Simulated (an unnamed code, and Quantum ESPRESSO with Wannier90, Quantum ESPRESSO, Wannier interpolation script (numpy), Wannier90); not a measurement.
## free-standing square Rh monolayer, spacing 2.74 A: Hall conductivities by two programs

The same cell of free-standing square Rh monolayer, spacing 2.74 A goes through two programs. Which numbers are robust?

Program: unnamed code, and Quantum ESPRESSO with Wannier90. Level of theory: PBE, plane waves, spinors with spin–orbit coupling; Wannier interpolation. Results are calculated unless marked as measured.

This is a report of a sequence of runs, with most program output left out.

## 1. The structure

The cell holds 1 atom: 1 Rh. Its edges and angles: a = 2.740 Å, b = 2.740 Å, c = 14.000 Å, α = 90.0°, β = 90.0°, γ = 90.0°. model lattice. Vacuum lies along c.

 

## 2. Self-consistent run, the unnamed code

Anomalous and spin Hall currents need spin–orbit coupling here, so the states are spinors from the start. The run fixes the density and the energy scale for the windows of the Wannier step. With the coupling on, the direction of the moments lowers the symmetry and decides which components may be finite. A path through the zone is solved too, as a test for the model.

Starting order: parallel moments, majority spin along (0.00, 0.00, 1.00).

input.yaml

```yaml
crystal:
  lattice:
    - [2.74, 0.0, 0.0]
    - [0.0, 2.74, 0.0]
    - [0.0, 0.0, 14.0]
  atoms:
    - { symbol: Rh, position: [0.0, 0.0, 0.5], spin: 1.0, spin_axis: [0.0, 0.0, 1.0] }
kpoints:
  mp_grid: { grid: [8, 8, 1] }
  band_path:
    path: [[0.0, 0.0, 0.0], [0.0, 0.5, 0.0], [0.5, 0.5, 0.0], [0.0, 0.0, 0.0]]
    npoints: 15
scf:
  occupations: { method: fermi_dirac, width: 0.05 }
  n_extra_bands: 11
  max_iter: 120
hamiltonian:
  xc: pbe
  pseudopotentials: { kind: nc_fr }
magnetization:
  noncollinear: true
  spin_orbit: true
basis:
  ecutwfc: 960.0
output:
  write_bands: true
  eigenvalues: true
checkpoint:
  write: ck
```

Started as:

```
> dft run input.yaml --threads 2 --pin off --max-ram 6144MiB --backend cpu --events-out ev --progress --plain --runs-dir out
```

Elapsed: 46 s, on 2 threads of Arm Neoverse V1, shared host; peak memory 0.79 GiB.

Read from the output:

```yaml
fermi_energy: -1.625 eV
magnetization: 1.404 μB
```

The run ends ferromagnetic, in the typed pattern.

The cutoff lies under the one recommended for these potentials, to save time; total energies need not be converged at it.

## 3. The Wannier set

Hall sums need up to millions of k-points, far too many to solve directly. Wannier functions carry the Hamiltonian from a coarse mesh to any point. States in the frozen window are kept exactly on the mesh, and the wide outer window gives the s and p orbitals states to project on.

Trial orbitals: Rh 5s, Rh 5p and Rh 4d (18 spinor functions). The windows are counted from the Fermi energy of the run before: outer to 38.0 eV above it, frozen to 3.0 eV.

input.yaml, the sections that differ from step 2:

```yaml
kpoints:
  mp_grid: { grid: [8, 8, 1] }
checkpoint:
  read: ck
  post_process_only: true
output:
  wannier:
    kmesh: [5, 5, 1]
    projections:
      - { species: Rh, l: s, shell: 5 }
      - { species: Rh, l: p, shell: 5 }
      - { species: Rh, l: d, shell: 4 }
    seedname: w
    disentanglement:
      window: [-5.96, 36.37]
      frozen_window: [-5.96, 1.37]
      conv_tol: 1.0e-07
      mix: 0.5
    minimise: true
    conv_tol: 1.0e-05
    max_iter: 1500
    write_tb: true
    ahc: { kmesh: [20, 20, 1], sigma_tolerance_s_per_cm: 25.0 }
# crystal, scf, hamiltonian, magnetization, basis: as in step 2
```

Wall time 5.3 min (2 threads); peak memory 1.8 GiB; 10 min of CPU time.

This step gave:

```
gauge-invariant spread                         : 15.97 Å²
total spread                                   : 19.95 Å²
line searches of the spread                    : 66
subspace iterations                            : 105
mean miss of frozen states between mesh points : 0.01600 eV
```

The run warns that some states missed the solver's threshold; the test on the path below shows whether that reached the model.

## 4. Interpolation on dense meshes

Now the model is summed over the zone. Several meshes show the convergence; the finer ones use the symmetry of the state to skip equivalent points.

A script picks the subspace from the projections, lowers the spread by a short descent, and takes spin and orbital operators from the orthonormalised projections. Pairs of states closer than 0.02 eV are damped in the spin and orbital sums (the key broadening serves the optics alone). Meshes are rounded to multiples of the Wannier mesh, and the results are averaged over the point group, which imposes its zeros and equalities. The tops of the windows are set anew from the energies on the Wannier mesh. The key l_leaves_out drops the listed p shells from the orbital operator. The cell holds 14.0 Å along the normal, vacuum included. Logs give S/cm of that cell; tables and results give the sheet's conductance, and components with a current or field along the normal have no meaning. The axis is that of the majority spin, which the programs print as a positive magnetization.

berry.in

```
seed = w
model = projections
fermi_energy = -1.62532
temperature = 100
threads = 2
electrons = 9
moments = 0.000 0.000 1.194
meshes = 60 60 1  125 125 1  190 190 1
reduce_mesh = true
outer_window = -5.96 36.25
frozen_window = -5.96 1.37
subspace_iterations = 15
spread_steps = 150
start = atomic
l_leaves_out = 2  # p shells of the metals
broadening = 0.2
plane = -0.5 -0.5 -0.0  1 0 0  0 1 0
plane_points = 61
node_window = 0.2
node_mesh = 14
tight_binding_limit = true
bands_file = bands.tsv
path = 0 0 0  0 0.5 0  0.5 0.5 0  0 0 0
check_window = 1.5
```

Started as:

```
> python berry.py berry.in
```

Elapsed: 8.7 s, on 2 threads; peak memory 0.24 GiB; 13 s of CPU time.

Counting electrons on the dense mesh moves the Fermi energy by -51 meV from the typed one; the mesh and smearing of the self-consistent run and the miss of the model all enter. All sums of the script use the moved value.

The model follows the run's bands within 1.5 eV of the Fermi energy to 9.8 meV r.m.s. and 66 meV at worst, inside the 50 and 400 meV that were set as limits.

On the meshes from coarse to fine the Hall conductance at 100 K reads 0.787, 0.720 and 0.703 e²/h. The last step changes it by about 2 %.

On the meshes from coarse to fine the spin Hall component z:xy at 100 K reads 0.312, 0.287 and 0.280 (hbar/e) e²/h. The last step changes it by about 2 %.

T = 100 K, mesh [190, 190, 1]. Anomalous Hall conductivity, xy against shift of the Fermi energy, zero at the neutral filling:

```csv
shift of the Fermi energy (eV),"anomalous Hall conductivity, xy (e²/h)"
-1.50,-2.33
-1.35,-1.72
-1.20,-1.72
-1.05,-0.156
-0.95,-0.868
-0.80,-2.10
-0.65,-1.70
-0.50,-0.781
-0.35,0.267
-0.20,1.02
-0.05,1.2
0.00,0.703
0.05,0.046
0.20,1.03
0.35,0.697
0.50,0.829
0.65,0.273
0.80,0.123
0.95,0.052
1.05,0.043
1.20,0.035
1.35,0.03
1.50,0.027
```

T = 100 K, mesh [190, 190, 1]. Table of spin Hall conductivity, z:xy by shift of the Fermi energy, zero at the neutral filling:

```csv
shift of the Fermi energy (eV),"spin Hall conductivity, z:xy ((hbar/e) e²/h)"
-1.50,-0.572
-1.40,-1.10
-1.35,-1.29
-1.25,-0.434
-1.20,0.046
-1.10,0.138
-1.00,0.6
-0.95,0.896
-0.85,1.18
-0.75,0.4
-0.70,-0.029
-0.60,-0.456
-0.55,-0.513
-0.45,-0.215
-0.35,0.095
-0.30,0.177
-0.20,0.334
-0.10,0.566
-0.05,0.484
0.00,0.28
0.05,-0.01
0.10,0.133
0.20,0.439
0.30,0.294
0.35,0.313
0.45,0.37
0.55,0.262
0.60,0.089
0.70,-0.197
0.75,-0.106
0.85,0.06
0.95,0.071
1.00,0.072
1.10,0.071
1.20,0.069
1.25,0.068
1.35,0.066
1.40,0.064
1.50,0.062
```

## 5. SCF on spinors, Quantum ESPRESSO

The second program starts from the same cell and the same pattern of moments (typed as fractions of the valence charge, somewhat larger).

Starting order: parallel moments, majority spin along (0.00, 0.00, 1.00).

scf.in

```
&control
  calculation = 'scf', prefix = 'w', outdir = './tmp', pseudo_dir = './pseudo'
/
&system
  ibrav = 0, nat = 1, ntyp = 1
  ecutwfc = 75
  occupations = 'smearing', smearing = 'fd', degauss = 0.003675
  nbnd = 29
  noncolin = .true., lspinorb = .true.
  starting_magnetization(1) = 0.088, angle1(1) = 0.0000, angle2(1) = 0.0000
/
&electrons
  conv_thr = 1e-09, mixing_beta = 0.4, mixing_mode = 'plain', electron_maxstep = 100
/
CELL_PARAMETERS angstrom
 2.74000000 0.00000000 0.00000000
 0.00000000 2.74000000 0.00000000
 0.00000000 0.00000000 14.00000000
ATOMIC_SPECIES
 Rh 1.0 Rh.upf
ATOMIC_POSITIONS crystal
 Rh 0.00000000 0.00000000 0.50000000
K_POINTS automatic
 8 8 1 0 0 0
```

Started as:

```
> OMP_NUM_THREADS=1 mpirun -n 2 pw.x -nk 2 -in scf.in > scf.out
```

Numbers from this step:

| Item | Value |
| --- | --- |
| Fermi energy | -1.625 eV |
| magnetization | 0, 0, 1.4 μB |
| absolute magnetization | 1.45 μB |

The run ends ferromagnetic, in the typed pattern.

## 6. States on the Wannier mesh

This interface needs every point of a uniform mesh, without symmetry, and many empty states for the outer window.

nscf.in

```
&control
  calculation = 'nscf', prefix = 'w', outdir = './tmp', pseudo_dir = './pseudo', verbosity = 'low'
/
&system
  ibrav = 0, nat = 1, ntyp = 1
  ecutwfc = 75
  occupations = 'smearing', smearing = 'fd', degauss = 0.003675
  nbnd = 89
  noncolin = .true., lspinorb = .true.
  starting_magnetization(1) = 0.088, angle1(1) = 0.0000, angle2(1) = 0.0000
  nosym = .true., noinv = .true.
/
&electrons
  conv_thr = 1e-09, mixing_beta = 0.4, mixing_mode = 'plain', electron_maxstep = 100, diago_full_acc = .true.
/
CELL_PARAMETERS angstrom
 2.74000000 0.00000000 0.00000000
 0.00000000 2.74000000 0.00000000
 0.00000000 0.00000000 14.00000000
ATOMIC_SPECIES
 Rh 1.0 Rh.upf
ATOMIC_POSITIONS crystal
 Rh 0.00000000 0.00000000 0.50000000
K_POINTS crystal
25
 0.0000000000 0.0000000000 0.0000000000 0.04000000
 0.0000000000 0.2000000000 0.0000000000 0.04000000
 0.0000000000 0.4000000000 0.0000000000 0.04000000
 ... (the rest of the uniform mesh)
```

Started as:

```
> OMP_NUM_THREADS=1 mpirun -n 2 pw.x -nk 2 -in nscf.in > nscf.out
```

## 7. The interface to Wannier90

Overlaps between neighbouring points give spreads and the position operator; the spin matrices serve the spin current.

pw2wan.in

```
&inputpp
  outdir = './tmp', prefix = 'w', seedname = 'w'
  write_mmn = .true., write_amn = .true., write_spn = .true., spn_formatted = .true.
/
```

Started as:

```
> OMP_NUM_THREADS=1 mpirun -n 2 pw2wannier90.x -in pw2wan.in > pw2wannier90.out
```

## 8. Wannier90

The subspace is chosen for smoothness across the zone with the frozen states kept; with no localisation steps the functions are the projections of the trial orbitals on that subspace.

w.win

```
num_wann = 18
num_bands = 81
exclude_bands = 1-8
dis_win_max = 26.57
dis_froz_max = 1.37
dis_num_iter = 40
dis_conv_tol = 1e-7
dis_mix_ratio = 0.8
num_iter = 0
conv_tol = 1e-6
conv_window = 4
num_print_cycles = 50
guiding_centres = true
spinors = true
spn_formatted = true
write_u_matrices = true
begin projections
f=0.000000,0.000000,0.500000:s;p;d
end projections
begin unit_cell_cart
ang
 2.74000000 0.00000000 0.00000000
 0.00000000 2.74000000 0.00000000
 0.00000000 0.00000000 14.00000000
end unit_cell_cart
begin atoms_frac
Rh 0.00000000 0.00000000 0.50000000
end atoms_frac
mp_grid = 5 5 1
begin kpoints
 0.0000000000 0.0000000000 0.0000000000
 0.0000000000 0.2000000000 0.0000000000
 0.0000000000 0.4000000000 0.0000000000
 ... (the rest of the uniform mesh)
end kpoints
```

Started as:

```
> OMP_NUM_THREADS=1 mpirun -n 2 wannier90.x w > wannier90.out
```

Wannier90's subspace iteration was stopped at its cap, which is common practice; the check of the interpolation is the first test of the model.

Numbers from this step:

* gauge-invariant spread: 17.41 Å²
* diagonal spread: 6.46e-4 Å²
* off-diagonal spread: 10.68 Å²
* total spread: 28.09 Å²

Interpolated by postw90 (geninterp) along a path through the zone, the model misses the run's bands near the Fermi energy by 19 meV r.m.s. (143 meV at most).

## 9. Berry-phase sums

The same sums are made on Wannier90's model.

A script takes Wannier90's subspace and gauge as they are, with no iterations of its own, and reads the exact spin matrices. Pairs of states closer than 0.02 eV are damped in the spin and orbital sums (the key broadening serves the optics alone). Meshes are rounded to multiples of the Wannier mesh, and the results are averaged over the point group, which imposes its zeros and equalities. The cell holds 14.0 Å along the normal, vacuum included. Logs give S/cm of that cell; tables and results give the sheet's conductance, and components with a current or field along the normal have no meaning. The axis is that of the majority spin, which the programs print as a positive magnetization.

berry.in

```
seed = w
model = wannier90
reduce_mesh = true
fermi_energy = -1.62530
temperature = 100
threads = 2
electrons = 9
moments = -0.000 0.000 1.335
meshes = 60 60 1  125 125 1  190 190 1
outer_window = -6.01 26.57
frozen_window = -6.01 1.37
broadening = 0.05
plane = -0.5 -0.5 -0.0  1 0 0  0 1 0
plane_points = 61
node_window = 0.2
node_mesh = 14
```

Started as:

```
> python berry.py berry.in
```

Wall time 5.8 s (2 threads); peak memory 0.13 GiB; 9.4 s of CPU time.

Counting electrons on the dense mesh moves the Fermi energy by -60 meV from the typed one; the mesh and smearing of the self-consistent run and the miss of the model all enter. All sums of the script use the moved value.

The model follows the run's bands within 1.5 eV of the Fermi energy to 19 meV r.m.s. and 143 meV at worst, inside the 50 and 400 meV that were set as limits.

On the meshes from coarse to fine the Hall conductance at 100 K reads 0.899, 0.844 and 0.842 e²/h. The last step changes it by under 1 %, so at the Fermi energy the sum has settled for this model.

On the meshes from coarse to fine the spin Hall component z:xy at 100 K reads 0.407, 0.382 and 0.383 (hbar/e) e²/h. The last step changes it by under 1 %, so at the Fermi energy the sum has settled for this model.

## 10. The two chains compared

Potentials: norm-conserving in the unnamed code, norm-conserving in Quantum ESPRESSO (the same PseudoDojo files). Cutoffs 960 and 1020.4 eV, self-consistent meshes 8×8×1 and 8×8×1, smearing 0.05 and 0.05 eV.

```csv
quantity,unnamed code,Quantum ESPRESSO
"Hall conductivity, xy (e²/h)",0.703,0.842
"Nernst conductivity, xy (nA/K)",1.168,1.063
spin Hall conductivity ((hbar/e) e²/h),0.28,0.383
"miss along the path near the Fermi energy, r.m.s. (eV)",0.009816,0.0189
```

The runs together. Table of anomalous Hall conductivity by shift of the Fermi energy, zero at the neutral filling:

```csv
shift of the Fermi energy (eV),unnamed code (e²/h),Quantum ESPRESSO (e²/h)
-1.50,-2.33,-2.37
-1.35,-1.72,-1.68
-1.20,-1.72,-1.36
-1.05,-0.156,-0.163
-0.95,-0.868,-1.24
-0.80,-2.10,-1.61
-0.65,-1.70,-1.28
-0.50,-0.781,-1.10
-0.35,0.267,0.217
-0.20,1.02,0.959
-0.05,1.2,1.29
0.00,0.703,0.842
0.05,0.046,0.215
0.20,1.03,0.618
0.35,0.697,0.628
0.50,0.829,0.825
0.65,0.273,0.28
0.80,0.123,0.115
0.95,0.052,0.052
1.05,0.043,0.043
1.20,0.035,0.035
1.35,0.03,0.031
1.50,0.027,0.028
```

## 11. By hand

The log gives 232.9 S/cm for a cell 14.00 Å high. A sheet's conductance is that value times the height: 232.9 S/cm × 14.00×10⁻⁸ cm = 3.261×10⁻⁵ S. One quantum is e²/h = 3.874×10⁻⁵ S, so the sheet carries 0.842 e²/h, whatever the vacuum.

## 12. Outcome

```json
{
  "Hall conductivity, xy, the unnamed code": "0.703 e²/h",
  "Hall conductivity, xy, Quantum ESPRESSO": "0.842 e²/h",
  "spin Hall conductivity, the unnamed code": "0.28 (hbar/e) e²/h",
  "spin Hall conductivity, Quantum ESPRESSO": "0.383 (hbar/e) e²/h"
}
```

The Hall conductivities, 0.703 and 0.842, differ by 17 % of the larger, more than the last mesh step of either sum. The cause can lie in the models or in the self-consistent states themselves; these runs don't tell which. The spin Hall conductivities, 0.28 and 0.383, differ by 27 % of the larger, more than the last mesh step of either sum. The cause can lie in the models or in the self-consistent states themselves; these runs don't tell which. A shift of the Fermi energy by ±0.1 eV moves the largest component of the unnamed-code model between 0.046 and 1.46 e²/h, so doping, disorder or another functional can change it much. Leaving out the off-diagonal position elements (the tight-binding limit) moves the Hall vector by 1.6 %. Over the scan the two curves (xy) lie furthest apart at a shift of -1.00 eV (-0.775 against -1.39), which is 23 % of the larger curve's peak. Both models are summed by one script on like meshes, so this tests the states and the Wannier functions, not the sum. The spin operators differ too: projected for the unnamed code, exact for Quantum ESPRESSO. The self-consistent runs give net moments of 1.40 and 1.40 μB a cell. In the results only the spin Hall component with the spin along the moments is given; where spin–orbit splittings are small, it also hangs on the damping of close pairs (0.02 eV here). Only the intrinsic part is computed; wherever there are carriers, scattering adds side-jump and skew parts of either sign. The typed magnetic state was kept; it was not shown to be the lowest, and a real sample may order otherwise. The atoms were not relaxed.

[Logs and program files are shortened in this print: banners, set-up blocks, solver, clock and traceback lines can be left out without a mark of their own.]

[Logs are printed without paths, hosts, clocks, repeated set-up lines and the standing remarks that a program may print on its own settings, such as how far it seeks lower states.]

[Hosts, paths, dates, database ids (printed as entryN), source tags and the programs' standing remarks are cut or masked in the printed files.]

[Where a cell is said to come from a database of computed structures, the database is the Materials Project.]

[Lattice constants of own cells that a recipe calls measured were typed without a cited source.]

[This study's Quantum ESPRESSO runs used version 7.5.]
